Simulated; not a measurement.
# KCl(001) slab, 2 layers: vibrational entropy S against temperature, fitted and tested on a withheld row

System: KCl(001) slab, 2 layers, 2 Cl and 2 K in the cell. Cell as run: a = 4.425, b = 4.425, c = 30.090 Å, angles 90.0, 90.0, 90.0°, 4 atoms. From the study “KCl(001) slab, 2 layers: from the cell to its phonons”.

Method: DFT PBE, scalar-relativistic, plane waves, PAW; PAW set soft_1. Settings shared by all rows: cutoff 420 eV, 4×4×1 k-mesh, 4×4×1 q-mesh, fixed occupations, PAW set soft 1. Values taken over the cell's volume include its vacuum. The program's warnings: phonon interpolation lacks quadrupole term and symmetry narrowed by fft grid. Without the field, the optical modes at Γ span 46 to 161 cm⁻¹. In a sheet or slab the interpolated bending branch near Γ is rough, since the rotational sum rule isn't imposed. The starting cell was built on a prototype and not taken from a measurement. These are harmonic frequencies at zero temperature: anharmonic shifts, linewidths and thermal expansion are left out.

Harmonic thermodynamic functions per atom, from the density of states. Interpolated from a 4×4×1 q mesh.

Results; the value marked ? is withheld:

| temperature (K) | vibrational entropy S (J/mol-atom/K) |
| --- | --- |
| 0 | 0.00 |
| 100 | 19.61 |
| 200 | 35.05 |
| 300 | 44.79 |
| 400 | 51.82 |
| 500 | 57.32 |
| 600 | 61.84 |
| 700 | 65.66 |
| 800 | 68.97 |
| 900 | 71.90 |
| 1000 | ? |

What vibrational entropy S should the row at temperature = 1000 K hold? Fit a suitable law to the other rows.

**Law.** At high temperature the harmonic entropy is S = 3R [ln(T/θ₀) + 1] + b/T², with kθ₀ the geometric mean of ħω, so S − 3R ln T is a straight line in 1/T² (3R = 24.943 J/(mol K), T in K). Only rows from 300 K up are used. In symbols, S − 3R ln T = c0 + c1 (10⁴/T²), with vibrational entropy S in J/mol-atom/K.

**Fit.** Least squares on 7 rows: the means are 0.0413953 for 10⁴/T² and -97.6874 for S − 3R ln T; the sums about the means are Sxx = 0.00744136 and Sxy = 0.0218979. So c1 = Sxy/Sxx = 2.9427 and c0 = -97.6874 − c1 × 0.0413953 = -97.8092.

| temperature (K) | 10⁴/T² | S − 3R ln T | computed | fit | computed − fit |
| --- | --- | --- | --- | --- | --- |
| 300 | 0.11111 | -97.4817 | 44.79 | 44.789 | 0.001 |
| 400 | 0.0625 | -97.6275 | 51.82 | 51.822 | -0.002 |
| 500 | 0.04 | -97.6935 | 57.32 | 57.322 | -0.002 |
| 600 | 0.027778 | -97.7212 | 61.84 | 61.834 | 0.006 |
| 700 | 0.020408 | -97.7462 | 65.66 | 65.657 | 0.003 |
| 800 | 0.015625 | -97.7669 | 68.97 | 68.974 | -0.004 |
| 900 | 0.012346 | -97.7749 | 71.90 | 71.902 | -0.002 |

The intercept is 3R (1 − ln θ₀), so θ₀ = exp(1 − c0/3R) = 137 K, or 95.3 cm⁻¹.

**Prediction.** At temperature = 1000 K, 10⁴/T² = 0.01, the fit gives S − 3R ln T = -97.7798, so the law predicts 74.523 J/mol-atom/K. The computed value is 74.52 J/mol-atom/K, within one unit of its last digit of the prediction. The row lies beyond the fitted rows, so this is an extrapolation.

Cost of the run (DFPT phonons, PBE, KCl, 4 atoms, k-mesh 4×4×1, cutoff 420 eV, q-mesh 4×4×1): 3.6 min of wall time on 4 threads of Arm Neoverse V2, shared host.

[Hosts, paths, dates, database ids (printed as entryN), source tags and the programs' standing remarks are cut or masked in the printed files.]
